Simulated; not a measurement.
## linear Rb chain: period, moment and channels by functional

How many channels does the linear Rb chain carry, and how sure is the answer?

Main program and level: unnamed code; DFT PBE, plane waves, PAW; relaxation of a chain's period, in the first sound run; inputs show where later runs differ.

Report form: the programs' logs are mostly left out.

### 1. The starting structure

The cell holds 1 atom: 1 Rb. Cell: a = 7.500 Å, b = 7.500 Å, c = 4.092 Å, α = 90.0°, β = 90.0°, γ = 90.0°. Vacuum lies along a and b. The structure's axis is c.

### 2. Relaxation of atoms and period, level PBE, cutoff 420 eV

Band widths follow the bond lengths, so the chain is relaxed first. The atoms and the third cell vector are free; the box across stays fixed as vacuum. Moments are seeded so that a magnetic state can form if it lies lower. A Fermi-Dirac smearing is set since the result may be a metal. The pressure printed is a third of the stress's trace over the whole box, vacuum included; only the stress along the axis is relaxed.

The input, input.yaml:

```yaml
crystal:
  lattice:
    - [7.5, 0.0, 0.0]
    - [0.0, 7.5, 0.0]
    - [0.0, 0.0, 4.092]
  atoms:
    - { symbol: Rb, position: [0.5, 0.5, 0.0], spin: 0.5 }
magnetization:
  spin_polarized: true
kpoints:
  mp_grid: { grid: [1, 1, 20] }
scf:
  occupations: { method: fermi_dirac, width: 0.05 }
hamiltonian:
  xc: pbe
relax:
  cell: { fix: [a, b, alpha, beta, gamma] }
  max_steps: 60
```

The run is started by

```sh
$ dft run input.yaml --threads 4 --pin off --max-ram 8192MiB --backend cpu --events-out ev --progress --plain --runs-dir out
```

Wall time 4.9 s (4 threads of Arm Neoverse V2, shared host); peak memory 0.44 GiB; 18 s of CPU time.

The steps of the relaxation:

```csv
step,energy less that of the first step (eV),largest force component (eV/Å),pressure (GPa),volume (Å³)
1,0.0000,0.0000,-0.21,230.17
2,-0.0046,0.0000,-0.22,231.80
3,-0.0267,0.0000,-0.28,243.02
4,-0.0341,0.0000,-0.31,252.66
5,-0.0346,0.0000,-0.32,255.78
6*,-0.0346,0.0000,-0.32,255.78
```

Relaxation steps marked * repeat the geometry before them on a plane-wave basis chosen anew for their cell, so energy and pressure can jump there.

| cell as run | before | after | change |
| --- | --- | --- | --- |
| c (Å) | 4.092 | 4.547 | +11.1 % |

The relaxed structure:

```cif
data_structure
_symmetry_space_group_name_H-M 'P 1'
_symmetry_Int_Tables_number 1
_cell_length_a 7.5000
_cell_length_b 7.5000
_cell_length_c 4.5473
_cell_angle_alpha 90.000
_cell_angle_beta 90.000
_cell_angle_gamma 90.000
_cell_volume 255.78
loop_
_atom_site_label
_atom_site_type_symbol
_atom_site_fract_x
_atom_site_fract_y
_atom_site_fract_z
_atom_site_occupancy
Rb1 Rb 0.50000 0.50000 0.00000 1
```

Numbers from this step:

| Property | Result |
| --- | --- |
| energy at zero smearing | -3267.2465 eV |
| cell length along the wire | 4.547 Å |

The cell's length comes to 4.547 Å with no moment.

### 3. Bands of the perfect wire, level PBE, k-mesh 1×1×18

This step: DFT PBE, plane waves, PAW; channels and complex bands of a perfect chain.

At the relaxed period the Bloch states of the perfect chain are found at each energy: those that move forward count the open channels, and those that decay describe how a disturbance dies away inside the wire itself. An energy step of 0.035 eV is under the 0.039 eV that the program asks for its thermal average at 300 K.

The input, input.yaml:

```yaml
crystal:
  lattice:
    - [7.5, 0.0, 0.0]
    - [0.0, 7.5, 0.0]
    - [0.0, 0.0, 4.547263153]
  atoms:
    - { symbol: Rb, position: [0.5, 0.5, 0.0] }
kpoints:
  mp_grid: { grid: [1, 1, 18] }
  band_path: { path: ["Γ", Z], npoints: 60 }
scf:
  occupations: { method: fermi_dirac, width: 0.05 }
hamiltonian:
  xc: pbe
output:
  transmission:
    e_range: [-2, 2]
    de: 0.035
    kmesh: [1, 1]
    reduced_basis: true
    leads: [[0, 0]]
  dos: { projected: true, e_range: [-6, 4] }
  write_potential: true
  write_density: true
  volumetric_format: npy
  elf: true
```

Run time: 8.2 s. Hardware: 4 threads; peak memory 0.46 GiB.

Numbers from this step:

```yaml
energy_at_zero_smearing: -3267.2480 eV
channels_at_the_energy_nearest_the_fermi_level_one_spin: 1
conductance_of_the_lead_as_this_run_defines_it: 1.0000 G₀
band_gap: 0 eV
```

The open channels of the lead, one spin by energy, zero at the Fermi level:

```csv
energy (eV),"open channels of the lead, one spin"
-0.600,0
-0.390,1
-0.215,1
-0.005,1
0.205,1
0.415,1
0.590,1
0.800,1
1.010,1
1.185,1
1.395,1
1.605,1
1.815,1
```

The slowest values at each energy, most degenerate partners merged, listed up to 1.5 1/Å. The Im kz of the slowest decaying states by energy, zero at the Fermi level:

| energy (eV) | decay 1 (Å⁻¹) | decay 2 (Å⁻¹) | decay 3 (Å⁻¹) | decay 4 (Å⁻¹) |
| --- | --- | --- | --- | --- |
| -2.000 | 0.499 | 0.858 | 1.00 | 1.05 |
| -1.790 | 0.466 | 0.831 | 0.987 | 1.03 |
| -1.615 | 0.435 | 0.808 | 0.973 | 1.00 |
| -1.405 | 0.393 | 0.781 | 0.956 | 0.976 |
| -1.195 | 0.344 | 0.753 | 0.938 | 0.946 |
| -0.985 | 0.283 | 0.725 | 0.916 | 0.920 |
| -0.810 | 0.217 | 0.702 | 0.890 | 0.904 |
| -0.600 | 0.0763 | 0.673 | 0.858 | 0.885 |
| -0.390 | 0.644 | 0.825 | 0.864 | 1.000 |
| -0.215 | 0.619 | 0.796 | 0.847 | 0.974 |
| -0.005 | 0.589 | 0.759 | 0.825 | 0.942 |
| 0.205 | 0.557 | 0.721 | 0.802 | 0.909 |
| 0.415 | 0.524 | 0.681 | 0.778 | 0.874 |
| 0.590 | 0.496 | 0.645 | 0.757 | 0.844 |
| 0.800 | 0.459 | 0.599 | 0.731 | 0.805 |
| 1.010 | 0.419 | 0.549 | 0.703 | 0.764 |
| 1.185 | 0.383 | 0.504 | 0.678 | 0.727 |
| 1.395 | 0.335 | 0.443 | 0.645 | 0.678 |
| 1.605 | 0.277 | 0.372 | 0.610 | 0.623 |
| 1.815 | 0.202 | 0.283 | 0.559 | 0.569 |

The electronic bands at the labelled points (eV, zero at the Fermi level):

| point | band 5 | band 6 | band 7 | band 8 | band 9 |
| --- | --- | --- | --- | --- | --- |
| Γ | -0.57 | 2.04 | 2.10 | 2.44 | 2.44 |
| halfway | -0.01 | 2.51 | 2.53 | 2.53 | 2.59 |
| Z | 1.42 | 1.49 | 2.57 | 2.57 | 3.36 |

Valence density in the ca plane at fractional y = 0.500, with atoms of Rb within 0.2 Å of it. It is the smooth field of the valence electrons, not physical close to the nuclei.

Ten even steps from '0' (0.0 e/Å³) to '9' (2.0 e/Å³), each cell a mean:
```
00000000000000
00000000000000
00000000000000
00000000000000
00000000000000
00000000000000
00000000000000
10000000000001
43100000000024
98410000000269
89720000000489
69720000001498
99510000000379
75200000000136
21000000000011
00000000000000
00000000000000
00000000000000
00000000000000
00000000000000
00000000000000
00000000000000
00000000000000
```
Columns run along c (4.5 Å), rows up along a (7.5 Å). Atoms in or near the plane, at fractional coordinates: Rb at (0.00, 0.50).

Electrostatic potential energy in the ca plane at fractional y = 0.500, with atoms of Rb within 0.2 Å of it. With pseudopotentials it is smooth inside the atoms' cores, unlike the true potential.

Ten even steps from '0' (-72 eV) to '9' (2 eV), each cell a mean:
```
99999999999999
99999999999999
99999999999999
99999999999999
99999999999999
99999999999999
99999999999999
88999999999998
67899999999887
02689999999851
00489999998720
00389999998610
01589999999730
45789999999875
88899999999988
99999999999999
99999999999999
99999999999999
99999999999999
99999999999999
99999999999999
99999999999999
99999999999999
```
Columns run along c (4.5 Å; values clipped at the 3rd and 97th percentile), rows up along a (7.5 Å). Atoms in or near the plane, at fractional coordinates: Rb at (0.00, 0.50).

ELF in the ca plane at fractional y = 0.500, with atoms of Rb within 0.2 Å of it. It is the smooth field of the valence electrons, not physical close to the nuclei.

Ten even steps from '_' (0.04) to '@' (0.88), each cell a mean:
```
@@@@@@@@@@@@@@@@@@@@@@@@@@@@
##%%%%@@@@@@@@@@@@@@@@%%%%%%
==++**##%%@@@@@@@@@@%%##++++
....::==**%%@@@@@@##++--::..
______..--**%%@@%%++::______
________..--##%%**::________
::..______..++**--______..::
##**==..____--==::____::++**
@@@@%%==..__::--..__..**%%@@
%%@@@@##::__..::____==%%@@@@
::**@@%%--__....__..++@@@@==
__++@@%%==__....__..++@@%%--
**%%@@##--__....__..==@@@@##
@@@@@@++..__..::____::##@@@@
%%%%++::____::==..____--**%%
==--..____..==++::______::--
__________::**##++..________
________::++%%@@##==..______
____..--++%%@@@@@@##==::..__
----==**%%@@@@@@@@%%##++==--
####%%%%@@@@@@@@@@@@@@%%####
%%%%@@@@@@@@@@@@@@@@@@@@@@%%
@@@@@@@@@@@@@@@@@@@@@@@@@@@@
```
Columns run along c (4.5 Å), rows up along a (7.5 Å). Atoms in or near the plane, at fractional coordinates: Rb at (0.00, 0.50).

By hand: the program gives 1.3774 × 10^14 S/m² over the cell's cross-section of 56.25 Å² = 5.625 × 10^-19 m², so one cell conducts 7.748 × 10^-5 S. Divided by G0 = 2e²/h = 7.748 × 10^-5 S this is 1.000 G0, a resistance of 12.9 kΩ.

At the computed energy nearest the Fermi level there are 1 channel a spin, and the thermal average gives 1.000 G₀.

### 4. The relaxed wire

This step: DFT LDA, plane waves, PAW; relaxation of a chain's period.

The relaxation is repeated under another functional. LDA has no gradient terms and tends to overbind, so it marks the short end of the likely bond lengths.

The input, input.yaml:

```yaml
crystal:
  lattice:
    - [7.5, 0.0, 0.0]
    - [0.0, 7.5, 0.0]
    - [0.0, 0.0, 4.092]
  atoms:
    - { symbol: Rb, position: [0.5, 0.5, 0.0], spin: 0.5 }
magnetization:
  spin_polarized: true
kpoints:
  mp_grid: { grid: [1, 1, 20] }
scf:
  occupations: { method: fermi_dirac, width: 0.05 }
hamiltonian:
  xc: lda
relax:
  cell: { fix: [a, b, alpha, beta, gamma] }
  max_steps: 60
```

Elapsed: 3.1 s, on 4 threads; peak memory 0.38 GiB.

Relaxation path:

```csv
step,energy less that of the first step (eV),largest force component (eV/Å),pressure (GPa),volume (Å³)
1,0.0000,0.0000,-0.28,230.17
2,-0.0011,0.0000,-0.28,230.98
3,-0.0086,0.0000,-0.33,240.91
4,-0.0088,0.0000,-0.33,242.53
5*,-0.0088,0.0000,-0.33,242.53
```

Relaxation steps marked * repeat the geometry before them on a plane-wave basis chosen anew for their cell, so energy and pressure can jump there.

```csv
cell as run,before,after,change
c (Å),4.092,4.312,+5.4 %
```

The relaxed structure:

```xyz
1
Lattice="7.5000 0.0000 0.0000 0.0000 7.5000 0.0000 0.0000 0.0000 4.3116" Properties=species:S:1:pos:R:3
Rb    3.7500    3.7500    0.0000
```

The cell's length comes to 4.312 Å, -5.2 % against the first run, with no moment.

The cell grew by 5.4 % in its periodic edges.

### 5. The wire at its relaxed period, level LDA, k-mesh 1×1×19

This step: DFT LDA, plane waves, PAW; channels and complex bands of a perfect chain.

The channels are counted again under LDA, at the period that it gave.

The input, input.yaml:

```yaml
crystal:
  lattice:
    - [7.5, 0.0, 0.0]
    - [0.0, 7.5, 0.0]
    - [0.0, 0.0, 4.3115824955]
  atoms:
    - { symbol: Rb, position: [0.5, 0.5, 0.0] }
kpoints:
  mp_grid: { grid: [1, 1, 19] }
  band_path: { path: ["Γ", Z], npoints: 60 }
scf:
  occupations: { method: fermi_dirac, width: 0.05 }
hamiltonian:
  xc: lda
output:
  transmission:
    e_range: [-2, 2]
    de: 0.035
    kmesh: [1, 1]
    reduced_basis: true
    leads: [[0, 0]]
  dos: { projected: true, e_range: [-6, 4] }
```

The job ended after 7.6 s (4 threads; peak memory 0.43 GiB; 26 s of CPU time).

At the computed energy nearest the Fermi level there are 1 channel a spin, and the thermal average gives 1.000 G₀.

### 6. The relaxed wire

This step: DFT PBEsol, plane waves, PAW; relaxation of a chain's period.

The relaxation is repeated under another functional. PBEsol weakens PBE's gradient terms and usually lands between LDA and PBE.

The input, input.yaml:

```yaml
crystal:
  lattice:
    - [7.5, 0.0, 0.0]
    - [0.0, 7.5, 0.0]
    - [0.0, 0.0, 4.092]
  atoms:
    - { symbol: Rb, position: [0.5, 0.5, 0.0], spin: 0.5 }
magnetization:
  spin_polarized: true
kpoints:
  mp_grid: { grid: [1, 1, 20] }
scf:
  occupations: { method: fermi_dirac, width: 0.05 }
hamiltonian:
  xc: pbesol
relax:
  cell: { fix: [a, b, alpha, beta, gamma] }
  max_steps: 60
```

Run time: 4.5 s. Hardware: 4 threads; peak memory 0.43 GiB.

Relaxation path:

```csv
step,energy less that of the first step (eV),largest force component (eV/Å),pressure (GPa),volume (Å³)
1,0.0000,0.0000,-0.24,230.17
2,-0.0035,0.0000,-0.25,231.58
3,-0.0219,0.0000,-0.31,242.80
4,-0.0265,0.0000,-0.33,250.64
5,-0.0267,0.0000,-0.34,252.97
6*,-0.0268,0.0000,-0.34,252.97
```

Relaxation steps marked * repeat the geometry before them on a plane-wave basis chosen anew for their cell, so energy and pressure can jump there.

```csv
cell as run,before,after,change
c (Å),4.092,4.497,+9.9 %
```

Final coordinates:

```xyz
1
Lattice="7.5000 0.0000 0.0000 0.0000 7.5000 0.0000 0.0000 0.0000 4.4972" Properties=species:S:1:pos:R:3
Rb    3.7500    3.7500    0.0000
```

The cell's length comes to 4.497 Å, -1.1 % against the first run, with no moment.

The cell grew by 9.9 % in its periodic edges.

### 7. The wire at its relaxed period, level PBEsol, k-mesh 1×1×18

This step: DFT PBEsol, plane waves, PAW; channels and complex bands of a perfect chain.

The channels are counted again under PBEsol, at the period that it gave.

The input, input.yaml:

```yaml
crystal:
  lattice:
    - [7.5, 0.0, 0.0]
    - [0.0, 7.5, 0.0]
    - [0.0, 0.0, 4.4972330362]
  atoms:
    - { symbol: Rb, position: [0.5, 0.5, 0.0] }
kpoints:
  mp_grid: { grid: [1, 1, 18] }
  band_path: { path: ["Γ", Z], npoints: 60 }
scf:
  occupations: { method: fermi_dirac, width: 0.05 }
hamiltonian:
  xc: pbesol
output:
  transmission:
    e_range: [-2, 2]
    de: 0.035
    kmesh: [1, 1]
    reduced_basis: true
    leads: [[0, 0]]
  dos: { projected: true, e_range: [-6, 4] }
```

Wall time 8 s (4 threads); peak memory 0.46 GiB.

The open channels of the lead, one spin by energy, zero at the Fermi level:

| energy (eV) | open channels of the lead, one spin |
| --- | --- |
| -0.600 | 0 |
| -0.390 | 1 |
| -0.215 | 1 |
| -0.005 | 1 |
| 0.205 | 1 |
| 0.415 | 1 |
| 0.590 | 1 |
| 0.800 | 1 |
| 1.010 | 1 |
| 1.185 | 1 |
| 1.395 | 1 |
| 1.605 | 1 |
| 1.815 | 1 |

At the computed energy nearest the Fermi level there are 1 channel a spin, and the thermal average gives 1.000 G₀.

### 8. Relaxation of atoms and period

This step: DFT RPBE, plane waves, PAW; relaxation of a chain's period.

The relaxation is repeated under another functional. RPBE strengthens the exchange enhancement and tends to longer, weaker bonds than PBE.

The input, input.yaml:

```yaml
crystal:
  lattice:
    - [7.5, 0.0, 0.0]
    - [0.0, 7.5, 0.0]
    - [0.0, 0.0, 4.092]
  atoms:
    - { symbol: Rb, position: [0.5, 0.5, 0.0], spin: 0.5 }
magnetization:
  spin_polarized: true
kpoints:
  mp_grid: { grid: [1, 1, 20] }
scf:
  occupations: { method: fermi_dirac, width: 0.05 }
hamiltonian:
  xc: rpbe
relax:
  cell: { fix: [a, b, alpha, beta, gamma] }
  max_steps: 60
```

Run time: 5.9 s. Hardware: 4 threads; peak memory 0.44 GiB.

The steps of the relaxation:

```
step  energy less that of the first step (eV)  largest force component (eV/Å)  pressure (GPa)  volume (Å³)
   1                                   0.0000                          0.0000           -0.16       230.17
   2                                  -0.0080                          0.0000           -0.17       232.31
   3                                  -0.0390                          0.0000           -0.23       243.54
   4                                  -0.0547                          0.0000           -0.28       254.76
   5                                  -0.0584                          0.0000           -0.30       261.40
   6                                  -0.0589                          0.0000           -0.31       264.86
  7*                                  -0.0590                          0.0000           -0.31       264.86
```

Relaxation steps marked * repeat the geometry before them on a plane-wave basis chosen anew for their cell, so energy and pressure can jump there.

| cell as run | before | after | change |
| --- | --- | --- | --- |
| c (Å) | 4.092 | 4.709 | +15.1 % |

The relaxed structure:

```xyz
1
Lattice="7.5000 0.0000 0.0000 0.0000 7.5000 0.0000 0.0000 0.0000 4.7086" Properties=species:S:1:pos:R:3
Rb    3.7500    3.7500    0.0000
```

The cell's length comes to 4.709 Å, +3.5 % against the first run, with no moment. That is +15 % against the start, more than a small adjustment.

The cell grew by 15.1 % in its periodic edges.

### 9. The perfect wire, level RPBE, k-mesh 1×1×17

This step: DFT RPBE, plane waves, PAW; channels and complex bands of a perfect chain.

The channels are counted again under RPBE, at the period that it gave.

The input, input.yaml:

```yaml
crystal:
  lattice:
    - [7.5, 0.0, 0.0]
    - [0.0, 7.5, 0.0]
    - [0.0, 0.0, 4.7086202877]
  atoms:
    - { symbol: Rb, position: [0.5, 0.5, 0.0] }
kpoints:
  mp_grid: { grid: [1, 1, 17] }
  band_path: { path: ["Γ", Z], npoints: 60 }
scf:
  occupations: { method: fermi_dirac, width: 0.05 }
hamiltonian:
  xc: rpbe
output:
  transmission:
    e_range: [-2, 2]
    de: 0.035
    kmesh: [1, 1]
    reduced_basis: true
    leads: [[0, 0]]
  dos: { projected: true, e_range: [-6, 4] }
```

Run time: 8.8 s. Hardware: 4 threads; peak memory 0.46 GiB; 30 s of CPU time.

Open channels of the lead, one spin against energy, zero at the Fermi level:

| energy (eV) | open channels of the lead, one spin |
| --- | --- |
| -2.00 | 0 |
| -1.90 | 0 |
| -1.79 | 0 |
| -1.69 | 0 |
| -1.58 | 0 |
| -1.48 | 0 |
| -1.37 | 0 |
| -1.23 | 0 |
| -1.12 | 0 |
| -1.02 | 0 |
| -0.92 | 0 |
| -0.81 | 0 |
| -0.70 | 0 |
| -0.60 | 0 |
| -0.49 | 1 |
| -0.39 | 1 |
| -0.28 | 1 |
| -0.18 | 1 |
| -0.07 | 1 |
| -0.01 | 1 |
| 0.07 | 1 |
| 0.17 | 1 |
| 0.28 | 1 |
| 0.38 | 1 |
| 0.48 | 1 |
| 0.59 | 1 |
| 0.69 | 1 |
| 0.80 | 1 |
| 0.91 | 1 |
| 1.01 | 1 |
| 1.11 | 1 |
| 1.22 | 1 |
| 1.36 | 0 |
| 1.47 | 1 |
| 1.57 | 1 |
| 1.68 | 1 |
| 1.78 | 1 |
| 1.89 | 1 |
| 1.99 | 1 |

At the computed energy nearest the Fermi level there are 1 channel a spin, and the thermal average gives 1.000 G₀.

### 10. The series together

Times are for 4 threads of Arm Neoverse V2, shared host. Results by setting:

| no. | level | conductance of the lead as this run defines it (G₀) | time | memory (GiB) |
| --- | --- | --- | --- | --- |
| 1 | PBE | 1.0000 | 8.2 s | 0.46 |
| 2 | LDA | 1.0000 | 7.6 s | 0.43 |
| 3 | PBEsol | 1.0000 | 8 s | 0.46 |
| 4 | RPBE | 1.0000 | 8.8 s | 0.46 |

The runs together. Open channels of the lead against energy, zero at the Fermi level:

| energy (eV) | PBE | LDA | PBEsol | RPBE |
| --- | --- | --- | --- | --- |
| -0.810 | 0 | 0 | 0 | 0 |
| -0.600 | 0 | 1 | 0 | 0 |
| -0.390 | 1 | 1 | 1 | 1 |
| -0.215 | 1 | 1 | 1 | 1 |
| -0.005 | 1 | 1 | 1 | 1 |
| 0.205 | 1 | 1 | 1 | 1 |
| 0.415 | 1 | 1 | 1 | 1 |
| 0.590 | 1 | 1 | 1 | 1 |
| 0.800 | 1 | 1 | 1 | 1 |
| 1.010 | 1 | 1 | 1 | 1 |
| 1.185 | 1 | 1 | 1 | 1 |
| 1.395 | 1 | 1 | 1 | 1 |
| 1.605 | 1 | 0 | 1 | 1 |
| 1.815 | 1 | 1 | 1 | 1 |

### 11. The relaxed wire, cutoff 630 eV

This step: DFT PBE, plane waves, norm-conserving; relaxation of a chain's period.

The same functional on other atomic datasets tests how far the result hangs on the treatment of the cores. Against the first PBE run of this kind, the cutoff is 630 eV against 420.

The input, input.yaml:

```yaml
crystal:
  lattice:
    - [7.5, 0.0, 0.0]
    - [0.0, 7.5, 0.0]
    - [0.0, 0.0, 4.092]
  atoms:
    - { symbol: Rb, position: [0.5, 0.5, 0.0], spin: 0.5 }
magnetization:
  spin_polarized: true
kpoints:
  mp_grid: { grid: [1, 1, 20] }
scf:
  occupations: { method: fermi_dirac, width: 0.05 }
hamiltonian:
  xc: pbe
  pseudopotentials: { kind: nc, accuracy: standard }
relax:
  cell: { fix: [a, b, alpha, beta, gamma] }
  max_steps: 60
```

It took 11 s on 4 threads; peak memory 0.57 GiB; 42 s of CPU time.

The cell's length comes to 4.554 Å, +0.2 % against the first run, with no moment.

### 12. Relaxing the period

This step: DFT PBE, plane waves, PAW; relaxation of a chain's period.

No moment formed, so a run without spin should agree; this checks it and saves time.

input.yaml, the sections that differ from step 11:

```yaml
crystal:
  lattice:
    - [7.5, 0.0, 0.0]
    - [0.0, 7.5, 0.0]
    - [0.0, 0.0, 4.092]
  atoms:
    - { symbol: Rb, position: [0.5, 0.5, 0.0] }
hamiltonian:
  xc: pbe
# kpoints, scf, relax: as in step 11
# magnetization: removed
```

The job ended after 2.1 s (4 threads; peak memory 0.4 GiB; 7.3 s of CPU time).

The cell's length comes to 4.547 Å, -0.0 % against the first run, with spin left out.

[end of part 1 of 2]

[Logs are printed without paths, hosts, clocks, repeated set-up lines and the standing remarks that a program may print on its own settings, such as how far it seeks lower states.]

[Hosts, paths, dates, database ids (printed as entryN), source tags and the programs' standing remarks are cut or masked in the printed files.]
